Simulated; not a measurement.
Rows from a G0W0 calculation on WSe2 (2H monolayer) (G0W0 on PBE, plane waves, PAW; PAW set soft_1; 6×6×1 mesh, 185 empty bands, screening to 44 eV, PAW set soft_1 files), in eV. Spin-orbit coupling is left out.

| row | Σx | Σc | Vxc | Z |
| --- | --- | --- | --- | --- |
| A | -13.00 | -3.17 | -16.84 | 0.74 |
| B | -15.57 | -3.33 | -19.72 | 0.73 |
| C | -19.37 | 1.42 | -17.99 | 0.73 |
| D | -14.62 | -3.77 | -19.19 | 0.72 |
| E | -18.47 | 0.73 | -17.81 | 0.74 |
| F | -12.56 | -3.75 | -17.05 | 0.74 |

Which rows are filled states and which are empty ones, and how can one tell?

Filled: C and E. Empty: A, B, D and F. The sign of Σc tells: for a filled state bare exchange, which holds its interaction with itself, lies below Vxc (Σx − Vxc is -0.7 eV or lower here) and screening gives part back as a positive Σc. For an empty state Σx lies above Vxc (+3.8 eV or more) and the Coulomb hole leaves Σc negative.

Cost of the run (G0W0, PBE, WSe2, 3 atoms, k-mesh 6×6×1, cutoff 420 eV, 185 empty bands, screening cutoff 44 eV, contour deformation): 10 s of wall time on 1 × NVIDIA H100 80GB HBM3 (shared by up to 6 runs) with 2 threads of AMD EPYC 7R13 (Zen 3), shared host.

[Runs of the session that timed out or met a known fault of the program may be left out.]

[Cells called generated may have been cut or substituted from an entry of the Crystallography Open Database or the Materials Project.]

[Hosts, paths, dates, database ids (printed as entryN), source tags and the programs' standing remarks are cut or masked in the printed files.]
